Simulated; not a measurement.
# H-terminated Si(111) with 1 oxygen atom in back bonds of a 2×2 cell: bands and core levels, part 3 of 4

What would XPS and angle-resolved spectra of H-terminated Si(111) with 1 oxygen atom in back bonds of a 2×2 cell look like?

DFT, PBE, plane-wave PAW, scalar-relativistic; PAW set soft_1.

So far, gap on the k-mesh (eV): step 2 (relaxing the atoms) 1.12.

### Step 3. Bands by layer (continued)

Maxima picked by a test of local sharpness, so broad peaks and shoulders can be missing; peaks within 0.45 eV of a curve's cut are left out. Valence peaks, by row:

| photon energy (eV) | binding energy (eV) | height (% of the maximum within 13 eV) | main shell | its share (%) |
| --- | --- | --- | --- | --- |
| 21.2 | 7.991 | 26.67 | O 2p | 45.17 |
| 21.2 | 4.691 | 100 | O 2p | 71.89 |
| 21.2 | 2.741 | 64.87 | H 1s | 45.37 |
| 150 | 20.09 | 50.24 | O 2s | 93.64 |
| 150 | 9.491 | 47.28 | Si 3s | 57.59 |
| 150 | 4.641 | 100 | O 2p | 67.23 |
| 150 | 2.591 | 87.71 | Si 3p | 69.55 |
| 1254 | 20.09 | 41.67 | O 2s | 91.66 |
| 1254 | 9.341 | 100 | Si 3s | 91.78 |
| 1254 | 6.391 | 79.64 | Si 3s | 79.32 |
| 1254 | 3.591 | 55 | Si 3p | 58.32 |
| 1254 | 2.541 | 63.32 | Si 3p | 72.78 |
| 1487 | 20.09 | 38.26 | O 2s | 91.29 |
| 1487 | 9.341 | 100 | Si 3s | 92.93 |
| 1487 | 6.391 | 78.24 | Si 3s | 81.87 |
| 1487 | 3.591 | 50.51 | Si 3p | 55 |
| 1487 | 2.541 | 56.77 | Si 3p | 70.24 |
| 9252 | 20.09 | 18.57 | O 2s | 86.27 |
| 9252 | 9.341 | 100 | Si 3s | 98.56 |
| 9252 | 6.441 | 71.55 | Si 3s | 96.09 |
| 9252 | 3.641 | 27.59 | Si 3s | 79.96 |
| 9252 | 2.591 | 23.29 | Si 3s | 66.54 |

From the valence-band maximum. Planar mean, electrostatic potential against z:

| z (Å) | planar mean, electrostatic potential (eV) |
| --- | --- |
| 0.0 | 4.87 |
| 0.5 | 4.81 |
| 1.0 | 4.75 |
| 1.5 | 4.73 |
| 2.0 | 4.73 |
| 2.5 | 4.73 |
| 3.0 | 4.73 |
| 3.5 | 4.73 |
| 4.0 | 4.73 |
| 4.5 | 4.73 |
| 5.0 | 4.72 |
| 5.5 | 4.70 |
| 6.0 | 4.59 |
| 6.5 | 4.06 |
| 7.0 | 2.35 |
| 7.5 | 1.86 |
| 8.0 | -3.62 |
| 8.5 | -7.45 |
| 9.0 | -9.37 |
| 9.5 | -5.36 |
| 10.0 | 0.0167 |
| 10.5 | 2.06 |
| 11.0 | -1.92 |
| 11.5 | -6.26 |
| 12.0 | -9.88 |
| 12.5 | -6.31 |
| 13.0 | -2.03 |
| 13.5 | 2.00 |
| 14.0 | -0.0296 |
| 14.5 | -5.15 |
| 15.0 | -8.77 |
| 15.5 | -7.82 |
| 16.0 | -4.92 |
| 16.5 | 0.903 |
| 17.0 | 2.51 |
| 17.5 | 4.18 |
| 18.0 | 4.84 |
| 18.5 | 4.98 |
| 19.0 | 5.00 |
| 19.5 | 5.01 |
| 20.0 | 5.01 |
| 20.5 | 5.01 |
| 21.0 | 5.01 |
| 21.5 | 5.01 |
| 22.0 | 5.01 |
| 22.5 | 5.01 |
| 23.0 | 5.01 |
| 23.5 | 4.95 |
| 24.0 | 4.89 |

The intensity has structure finer than the step of the table below, so its rows give means over 1 eV, whole bins alone (the curve runs from -21.9 to 1.38 eV). Peaks (eV: height): O K -4.6: 99.4; O K, E along x -4.6: 167; O K, E along y -9.8: 43.4, -5.3: 66.9; O K, E along z -4.8: 107; Si K-beta -2.2: 100.0.

Shapes are the site's partial DOS without matrix elements, which overweights lines from ligand s bands. Intensity against emission energy less the core level's binding energy, zero at the valence-band maximum; means over each step; 7 of 9 lines; values in % of the unpolarised maximum:

| emission energy less the core level's binding energy (eV) | O K | O K, E along x | O K, E along y | O K, E along z | Si K-beta | Si K-beta, E along x | Si K-beta, E along y |
| --- | --- | --- | --- | --- | --- | --- | --- |
| -21 | 0.425 | 0.0677 | 0.268 | 0.940 | 0.618 | 0.239 | 1.11 |
| -20 | 0.847 | 0.0768 | 0.451 | 2.01 | 1.02 | 0.304 | 1.96 |
| -19 | 0.392 | 0.0879 | 0.301 | 0.786 | 0.610 | 0.299 | 1.02 |
| -18 | 0.234 | 0.102 | 0.277 | 0.323 | 0.424 | 0.324 | 0.556 |
| -17 | 0.228 | 0.119 | 0.326 | 0.239 | 0.423 | 0.381 | 0.482 |
| -16 | 0.264 | 0.141 | 0.416 | 0.234 | 0.484 | 0.467 | 0.515 |
| -15 | 0.333 | 0.170 | 0.566 | 0.261 | 0.596 | 0.594 | 0.615 |
| -14 | 0.455 | 0.211 | 0.835 | 0.320 | 0.788 | 0.800 | 0.802 |
| -13 | 0.701 | 0.269 | 1.41 | 0.430 | 1.16 | 1.20 | 1.18 |
| -12 | 1.44 | 0.365 | 3.26 | 0.700 | 2.23 | 2.31 | 2.29 |
| -11 | 5.46 | 0.591 | 14.0 | 1.81 | 5.73 | 6.12 | 5.97 |
| -10 | 14.6 | 1.06 | 38.3 | 4.53 | 11.3 | 12.3 | 11.8 |
| -9 | 15.0 | 1.79 | 37.1 | 6.06 | 15.0 | 16.7 | 16.1 |
| -8 | 16.4 | 3.30 | 36.8 | 9.05 | 15.3 | 16.7 | 16.3 |
| -7 | 16.9 | 9.35 | 22.9 | 18.4 | 22.1 | 21.2 | 20.0 |
| -6 | 33.6 | 20.8 | 34.7 | 45.2 | 29.7 | 27.6 | 26.4 |
| -5 | 80.8 | 97.1 | 50.7 | 94.8 | 31.7 | 28.7 | 28.3 |
| -4 | 48.8 | 84.1 | 14.1 | 48.2 | 58.1 | 53.8 | 51.1 |
| -3 | 25.6 | 29.7 | 9.92 | 37.3 | 86.1 | 84.3 | 79.8 |
| -2 | 24.4 | 33.9 | 9.54 | 29.7 | 98.1 | 101 | 98.6 |
| -1 | 20.0 | 38.5 | 9.93 | 11.7 | 66.3 | 71.0 | 70.8 |
| 0 | 6.30 | 15.6 | 1.48 | 1.85 | 21.1 | 28.2 | 24.4 |

Window up to 4.7 eV. Shell moments, by row:

| element | shell | occupied states an atom | centre of occupied part (eV) | rms width of occupied part (eV) | centre up to the window's top (eV) | rms width up to the window's top (eV) |
| --- | --- | --- | --- | --- | --- | --- |
| H | 1s | 1.029 | -4.807 | 2.328 | -2.735 | 4.138 |
| O | 2s | 1.647 | -18.41 | 4.637 | -16.82 | 7.169 |
| O | 2p | 5.068 | -5.111 | 2.643 | -4.717 | 3.125 |
| Si | 3s | 1.191 | -7.957 | 2.55 | -5.219 | 5.272 |
| Si | 3p | 2.712 | -3.673 | 2.691 | -1.289 | 4.015 |

Shapes are the site's partial DOS without matrix elements, which overweights lines from ligand s bands. Emission peaks, by row:

| line | energy (eV) | height (%) |
| --- | --- | --- |
| O K | -9.841 | 16.59 |
| O K | -7.891 | 16.84 |
| O K | -4.641 | 100 |
| O K | -2.641 | 29.06 |
| O K | -1.191 | 22.48 |
| O K, E along x | -4.591 | 167.7 |
| O K, E along x | -2.541 | 34.53 |
| O K, E along x | -1.841 | 35.39 |
| O K, E along x | -0.8907 | 43.12 |
| O K, E along y | -9.841 | 43.5 |
| O K, E along y | -8.191 | 38.99 |
| O K, E along y | -5.291 | 67.19 |
| O K, E along y | -2.641 | 10.28 |
| O K, E along y | -1.241 | 12.47 |
| O K, E along z | -4.791 | 107.3 |
| O K, E along z | -2.691 | 42.96 |
| Si K-beta | -6.241 | 30.44 |
| Si K-beta | -2.241 | 100 |
| Si K-beta, E along x | -6.191 | 28.5 |
| Si K-beta, E along x | -2.141 | 105.2 |
| Si K-beta, E along y | -6.091 | 26.94 |
| Si K-beta, E along y | -2.141 | 102.3 |
| Si K-beta, E along z | -6.341 | 36.48 |
| Si K-beta, E along z | -2.691 | 103.3 |
| Si K-beta, E along z | -1.691 | 95.73 |
| Si L2,3 | -9.341 | 100 |
| Si L2,3 | -6.441 | 71.69 |
| Si L2,3 | -3.591 | 22.55 |
| Si L2,3 | -2.591 | 15.44 |

Broadened DOS, unweighted empty DOS against E, zero at the valence-band maximum; read off at these points:

| E (eV) | broadened DOS, unweighted empty DOS (states/eV/cell) |
| --- | --- |
| -0.97 | 0 |
| -0.87 | 0 |
| -0.67 | 0 |
| -0.57 | 0 |
| -0.37 | 0 |
| -0.27 | 0 |
| -0.17 | 0 |
| 0.03 | 1.5e-4 |
| 0.13 | 6.8e-4 |
| 0.23 | 0.00265 |
| 0.43 | 0.0277 |
| 0.53 | 0.0748 |
| 0.73 | 0.383 |
| 0.83 | 0.730 |
| 0.93 | 1.24 |
| 1.13 | 2.64 |
| 1.23 | 3.36 |
| 1.33 | 4.00 |
| 1.53 | 5.32 |
| 1.63 | 6.29 |
| 1.83 | 9.17 |
| 1.93 | 10.7 |
| 2.03 | 12.1 |
| 2.23 | 13.4 |
| 2.33 | 13.8 |
| 2.43 | 14.2 |
| 2.63 | 15.7 |
| 2.73 | 16.5 |
| 2.93 | 17.5 |
| 3.03 | 17.9 |
| 3.13 | 18.4 |
| 3.33 | 19.5 |
| 3.43 | 20.0 |
| 3.53 | 20.3 |
| 3.73 | 20.8 |
| 3.83 | 21.2 |
| 4.03 | 23.4 |
| 4.13 | 24.9 |

The spectra weight each projected shell by its atomic cross section (Dirac–Hartree–Slater) and angular factor, for unpolarised light with the analyser at 60° from the beam. Broadening, on top of any smearing of the DOS itself: a Gaussian of 0.6 eV and a Lorentzian of 0.1 eV plus 0.05 times the binding energy (full widths), Fermi edge at 300 K. Each atom is damped by exp[−depth/(λ cos θ)], θ = 60° from the normal, λ from the universal curve. Curves are cut 10 eV under the photon energy, above any shell that the free atom's threshold puts out of reach, or at the lower edge of the window: 11.2 eV at 21.2 eV, 21.9 eV at 150 eV, 21.9 eV at 1253.6 eV, 21.9 eV at 1486.7 eV and 21.9 eV at 9251.7 eV. Dipole terms alone, which is rough above 3 keV; no background, satellites or final-state effects.

How the area divides among the shells (%):

| shell | 21.2 eV | 150 eV | 1253.6 eV | 1486.7 eV | 9251.7 eV |
| --- | --- | --- | --- | --- | --- |
| H 1s | 33.6 | 1.4 | 0.1 | 0.1 | 0.0 |
| O 2s | 0.0 | 13.9 | 10.6 | 10.2 | 6.1 |
| O 2p | 47.0 | 27.9 | 2.4 | 1.9 | 0.2 |
| Si 3s | 5.6 | 19.9 | 61.3 | 64.8 | 88.2 |
| Si 3p | 13.9 | 36.9 | 25.5 | 23.0 | 5.5 |

Regions along c: top from 13.9 to 21.1 Å, middle from 10.3 to 13.9 Å, bottom from 3.0 to 10.3 Å.

The largest force component on a free atom is 0.019 eV/Å, so the atoms are at rest for these settings too.

### Step 4. Z+1 stand-in on atom 6

System of this step: Si23PH8O. The cell holds 33 atoms: 8 H, 1 O, 1 P and 23 Si. Its edges and angles: a = 7.679 Å, b = 7.679 Å, c = 24.184 Å, α = 90.0°, β = 90.0°, γ = 60.0°. It derives from Si. Regions: ad, 5 atoms (4 H and 1 O); L1, 4 atoms (1 P and 3 Si); L2, 4 atoms (4 Si); L3, 4 atoms (4 Si); mid, 4 atoms (4 Si); rest, 12 atoms (8 Si and 4 H). Vacuum lies along c.

An atom with a screened core hole acts much like the next element, so total energies with that element on different sites give core-level shifts.

input.yaml reads:

```yaml
crystal:
  lattice:
    - [7.6791796437, 0.0, 0.0]
    - [3.8395898218, 6.6503646517, 0.0]
    - [0.0, 0.0, 24.1837769138]
  atoms:
    - { symbol: H, position: [0.0800660869, -0.1601321737, 0.7090408844] }
    - { symbol: H, position: [0.4989649552, 0.0020700896, 0.7043079909] }
    - { symbol: H, position: [-0.0039046807, 0.5246846414, 0.703867776] }
    - { symbol: H, position: [0.4792200393, 0.5246846414, 0.703867776] }
    - { symbol: O, position: [0.9082381953, 0.1835236095, 0.6646067182] }
    - { symbol: P, position: [0.0301777458, -0.0603554916, 0.6534577348] }
    - { symbol: Si, position: [0.4958327791, 0.0083344418, 0.6422122417] }
    - { symbol: Si, position: [-0.0037594824, 0.5184498734, 0.6417724367] }
    - { symbol: Si, position: [0.485309609, 0.5184498734, 0.6417724367] }
    - { symbol: Si, position: [0.8181389082, 0.3637221835, 0.6162337799] }
    - { symbol: Si, position: [0.3291029164, 0.3417941672, 0.6101390573] }
    - { symbol: Si, position: [0.8262204654, 0.8434275488, 0.607749216] }
    - { symbol: Si, position: [0.3303519858, 0.8434275488, 0.607749216] }
    - { symbol: Si, position: [0.8373994853, 0.3252010294, 0.5168267991] }
    - { symbol: Si, position: [0.332691267, 0.3346174659, 0.5126684765] }
    - { symbol: Si, position: [0.8319898674, 0.833929207, 0.5111468338] }
    - { symbol: Si, position: [0.3340809257, 0.833929207, 0.5111468338] }
    - { symbol: Si, position: [0.1660649085, 0.1677389128, 0.4797603539] }
    - { symbol: Si, position: [0.6661961786, 0.1677389128, 0.4797603539] }
    - { symbol: Si, position: [0.1664157847, 0.6671684305, 0.4794888339] }
    - { symbol: Si, position: [0.6701424349, 0.6597151303, 0.4805132281] }
    - { symbol: Si, position: [0.1666666665, 0.166666667, 0.382229501] }
    - { symbol: Si, position: [0.6666666665, 0.166666667, 0.382229501] }
    - { symbol: Si, position: [0.1666666665, 0.666666667, 0.382229501] }
    - { symbol: Si, position: [0.6666666665, 0.666666667, 0.382229501] }
    - { symbol: Si, position: [0.0, 0.0, 0.349821288] }
    - { symbol: Si, position: [0.5, 0.0, 0.349821288] }
    - { symbol: Si, position: [0.0, 0.5, 0.349821288] }
    - { symbol: Si, position: [0.5, 0.5, 0.349821288] }
    - { symbol: H, position: [0.0, 0.0, 0.289450239] }
    - { symbol: H, position: [0.5, 0.0, 0.289450239] }
    - { symbol: H, position: [0.0, 0.5, 0.289450239] }
    - { symbol: H, position: [0.5, 0.5, 0.289450239] }
kpoints:
  mp_grid: { grid: [3, 3, 1] }
scf:
  occupations: { method: fermi_dirac, width: 0.02 }
  n_extra_bands: 25
hamiltonian:
  xc: pbe
  pseudopotentials: { kind: paw, paw: { folder: soft_1 } }
output:
  forces: true
  write_potential: true
  volumetric_format: []
efield:
  axis: 3
  dipole_correction: true
```

Started as:

```sh
$ dft run input.yaml --threads 4 --pin off --max-ram 11264MiB --backend cpu --events-out ev --progress --plain --runs-dir out
```

Numbers of over 12 decimals in the logs are rounded to 6 here.

Log:

```text
[...]
Crystal: 33 atoms, lattice volume = 1235.050 Å³
Basis set: ecut = 420 eV, 24063 PW (Γ), exchange–correlation on 108×108×324 points (8 copies of the dense FFT grid, shifted against one another)
Bands: 81, of which v1, the nominal top of the filled ones, is band 56 counted from 1 (55 counted from 0)
Symmetry: 2 space group operations
[...]
k-points: 4 of 9 (time reversal used)
[...]
SCF iter   1: F=—  HF=-16077.823144 eV  |F-HF|=—  |Δ(HF+E_count)|=         —  Δρ=4.28e-2  dr2=2.12e1  ethr=3.10e-3  p=0.000 e·Å  D=2.06e-7 V/Å  ΔV_dip=-0.00 eV  dr2_dipole=1.82e-1  V_vac-E_F(+/−)=5.48/5.48 eV  ⟨swp⟩=10.2  Hψ=2159  notcnv=0  defer=13
[...]
SCF iter  11: F=-16071.853907 eV  HF=-16071.853907 eV  |F-HF|=1.11e-8  |Δ(HF+E_count)|=   5.53e-8  Δρ=8.41e-7  dr2=2.15e-8  ethr=9.01e-11  p=0.090 e·Å  D=1.32e-2 V/Å  ΔV_dip=-0.32 eV  dr2_dipole=9.86e-10  V_vac-E_F(+/−)=3.20/3.52 eV  ⟨swp⟩=12.5  Hψ=2382  notcnv=0
SCF 1 converged in 11 iterations: F = -16071.853907 eV  dr2 = 2.15e-8
[...]
SCF converged after 11 iterations
Free energy (F): -16071.853907 eV
[...]
Internal energy: -16071.846728 eV  (E = F + TS)
E sigma→0 (E₀):  -16071.850318 eV
Entropy (-TS):   -0.007178 eV (-0.218 meV/atom)
Fermi energy:    0.997968 eV
Dipole field:    D = 0.013146 V/Å  (p = 0.089728 e·Å, saw-weighted, corrected)
Work function:   Φ+ = 3.1982 eV   Φ− = 3.5161 eV
[...]
--- Forces (eV/Å), atoms counted from 1 ---
  atom   1  H     -0.00000000     0.88368530    -0.99605117
  atom   2  H      0.00000000    -0.03790502     0.01670333
  atom   3  H      0.00998968     0.02746511     0.07348224
  atom   4  H     -0.00998968     0.02746511     0.07348224
  atom   5  O      0.00000000    -2.00554470     0.76197602
  atom   6  P      0.00000000    -0.25108838    -0.17453728
  atom   7  Si    -0.00000000     0.06971005    -0.13771822
  atom   8  Si     0.26755312    -0.05459832     0.03584224
  atom   9  Si    -0.26755312    -0.05459832     0.03584224
  atom  10  Si    -0.00000000     0.77038913    -1.01527339
  atom  11  Si    -0.00000000     0.02374258     0.02614400
  atom  12  Si    -0.08175618     0.20313774     0.46696859
  atom  13  Si     0.08175618     0.20313774     0.46696859
  atom  14  Si     0.00000000    -0.06721275    -0.05295551
  atom  15  Si     0.00000000    -0.02039813    -0.12435338
  atom  16  Si     0.20705380     0.14628338    -0.16962496
  atom  17  Si    -0.20705380     0.14628338    -0.16962496
  atom  18  Si    -0.01691678     0.03237316     0.13002344
  atom  19  Si     0.01691678     0.03237316     0.13002344
  atom  20  Si     0.00000000    -0.01648984     0.08683332
  atom  21  Si     0.00000000    -0.10572621     0.35309729
  atom  22  Si    -0.04044826     0.08364928    -0.10272047
  atom  23  Si     0.04044826     0.08364928    -0.10272047
  atom  24  Si    -0.00000000     0.00839928    -0.16651479
  atom  25  Si     0.00000000    -0.08805580    -0.05118997
  atom  26  Si     0.00000000    -0.02885344     0.91158255
  atom  27  Si    -0.00000000     0.04817894     0.97999624
  atom  28  Si     0.05669493    -0.03136116     0.89621696
  atom  29  Si    -0.05669493    -0.03136116     0.89621696
  atom  30  H     -0.00000000     0.00432514    -0.77284929
  atom  31  H      0.00000000    -0.02514249    -0.76176566
  atom  32  H     -0.01172025     0.01204103    -0.77177726
  atom  33  H      0.01172025     0.01204103    -0.77177726
  max |Σ_I F_I| component: 5.43e-5 eV/Å
--- Band table (eV) ---
  k-point 0: bands = [... 52 lower, -0.8547, -0.2976, -0.2840, 0.4007, 0.9277, 1.0135, 1.1461, 1.2866, ... 21 higher]
  k-point 1: bands = [... 52 lower, -1.3908, -1.0157, -0.6540, 0.6254, 1.1139, 1.4555, 1.6389, 1.6792, ... 21 higher]
  k-point 2: bands = [... 52 lower, -1.4313, -1.2235, -0.6983, 1.0561, 1.2989, 1.5145, 1.8021, 1.9044, ... 21 higher]
  k-point 3: bands = [... 52 lower, -1.5503, -1.5329, -1.3564, 1.2817, 1.7756, 1.8997, 2.2653, 2.2802, ... 21 higher]
```

Run time: 9.2 s. Hardware: 4 threads of AMD EPYC 9B45 (Zen 5), shared host; peak memory 2.1 GiB; 31 s of CPU time.

This run has no spin polarisation although its electron count is odd.

This step gave:

```yaml
free_energy: -16071.8539 eV
energy_at_zero_smearing: -16071.8503 eV
smearing_term_ts: 0.007178 eV
fermi_energy: 0.9980 eV
```

### Step 5. Z+1 stand-in on atom 9

System of this step: Si23PH8O. The cell holds 33 atoms: 8 H, 1 O, 23 Si and 1 P. Cell: a = 7.679 Å, b = 7.679 Å, c = 24.184 Å, α = 90.0°, β = 90.0°, γ = 60.0°. It derives from Si. Regions: ad, 5 atoms (4 H and 1 O); L1, 4 atoms (3 Si and 1 P); L2, 4 atoms (4 Si); L3, 4 atoms (4 Si); mid, 4 atoms (4 Si); rest, 12 atoms (8 Si and 4 H). Vacuum lies along c.

The same swap on atom 9.

Edit input.yaml of step 4 so:

```diff
@@ -11,6 +11,6 @@
     - { symbol: O, position: [0.9082381953, 0.1835236095, 0.6646067182] }
-    - { symbol: P, position: [0.0301777458, -0.0603554916, 0.6534577348] }
+    - { symbol: Si, position: [0.0301777458, -0.0603554916, 0.6534577348] }
     - { symbol: Si, position: [0.4958327791, 0.0083344418, 0.6422122417] }
     - { symbol: Si, position: [-0.0037594824, 0.5184498734, 0.6417724367] }
-    - { symbol: Si, position: [0.485309609, 0.5184498734, 0.6417724367] }
+    - { symbol: P, position: [0.485309609, 0.5184498734, 0.6417724367] }
     - { symbol: Si, position: [0.8181389082, 0.3637221835, 0.6162337799] }
```

Log:

```text
[...]
Crystal: 33 atoms, lattice volume = 1235.050 Å³
Basis set: ecut = 420 eV, 24063 PW (Γ), exchange–correlation on 108×108×324 points (8 copies of the dense FFT grid, shifted against one another)
Bands: 81, of which v1, the nominal top of the filled ones, is band 56 counted from 1 (55 counted from 0)
Symmetry: 1 space group operations
[...]
k-point 1: bands = [... 52 lower, -1.4281, -0.9367, -0.6173, 0.7476, 1.1656, 1.4725, 1.6305, 1.7091, ... 21 higher]
  k-point 2: bands = [... 52 lower, -1.4622, -1.4015, -0.7774, 0.8532, 1.2356, 1.5334, 1.6796, 1.8588, ... 21 higher]
  k-point 4: bands = [... 52 lower, -1.6029, -1.4999, -1.2430, 1.4248, 1.8266, 1.9850, 2.1604, 2.2706, ... 21 higher]
[key lines of the parts left out:]
SCF converged after 12 iterations
Free energy (F): -16072.772713 eV
Fermi energy:    0.837584 eV
Dipole field:    D = 0.006996 V/Å  (p = 0.047752 e·Å, saw-weighted, corrected)
Work function:   Φ+ = 3.4494 eV   Φ− = 3.6186 eV
```

Wall time 9.6 s (4 threads); peak memory 2.2 GiB; 36 s of CPU time.

Numbers from this step:

```yaml
free_energy: -16072.7727 eV
energy_at_zero_smearing: -16072.7688 eV
smearing_term_ts: 0.007738 eV
fermi_energy: 0.8376 eV
symmetry_operations: 1
```

### Step 6. Z+1 stand-in on atom 10

System of this step: Si23PH8O. The cell holds 33 atoms: 8 H, 1 O, 23 Si and 1 P. Its edges and angles: a = 7.679 Å, b = 7.679 Å, c = 24.184 Å, α = 90.0°, β = 90.0°, γ = 60.0°. It derives from Si. Regions: ad, 5 atoms (4 H and 1 O); L1, 4 atoms (4 Si); L2, 4 atoms (1 P and 3 Si); L3, 4 atoms (4 Si); mid, 4 atoms (4 Si); rest, 12 atoms (8 Si and 4 H). Vacuum lies along c.

The same swap on atom 10.

Edit input.yaml of step 5 so:

```diff
@@ -14,4 +14,4 @@
     - { symbol: Si, position: [-0.0037594824, 0.5184498734, 0.6417724367] }
-    - { symbol: P, position: [0.485309609, 0.5184498734, 0.6417724367] }
-    - { symbol: Si, position: [0.8181389082, 0.3637221835, 0.6162337799] }
+    - { symbol: Si, position: [0.485309609, 0.5184498734, 0.6417724367] }
+    - { symbol: P, position: [0.8181389082, 0.3637221835, 0.6162337799] }
     - { symbol: Si, position: [0.3291029164, 0.3417941672, 0.6101390573] }
```

Log:

```text
[...]
Crystal: 33 atoms, lattice volume = 1235.050 Å³
Basis set: ecut = 420 eV, 24063 PW (Γ), exchange–correlation on 108×108×324 points (8 copies of the dense FFT grid, shifted against one another)
Bands: 81, of which v1, the nominal top of the filled ones, is band 56 counted from 1 (55 counted from 0)
Symmetry: 2 space group operations
[...]
k-point 1: bands = [... 52 lower, -1.4871, -1.0804, -0.7270, 0.5789, 0.8906, 1.3849, 1.5472, 1.6413, ... 21 higher]
  k-point 2: bands = [... 52 lower, -1.5502, -1.3072, -0.8170, 0.9422, 1.1948, 1.4059, 1.6125, 1.8018, ... 21 higher]
  k-point 3: bands = [... 52 lower, -1.7026, -1.5664, -1.4309, 1.0357, 1.6708, 2.0957, 2.1393, 2.2648, ... 21 higher]
[key lines of the parts left out:]
SCF converged after 11 iterations
Free energy (F): -16072.012477 eV
Fermi energy:    0.861049 eV
Dipole field:    D = -0.002163 V/Å  (p = -0.014762 e·Å, saw-weighted, corrected)
Work function:   Φ+ = 3.5737 eV   Φ− = 3.5214 eV
```

Wall time 8.6 s (4 threads); peak memory 2.1 GiB.

This step gave:

```
free energy             : -16072.0125 eV
energy at zero smearing : -16072.0082 eV
smearing term TS        : 0.008524 eV
Fermi energy            : 0.8610 eV
symmetry operations     : 2
```

(Continued in part 4 of 4.)

[Logs are printed without paths, hosts, clocks, repeated set-up lines and the standing remarks that a program may print on its own settings, such as how far it seeks lower states.]

[Hosts, paths, dates, database ids (printed as entryN), source tags and the programs' standing remarks are cut or masked in the printed files.]

[Maps of the electrostatic potential energy from the program leave out the sawtooth potential of an applied field or a dipole correction, so their vacuum need not be flat; work functions include it.]
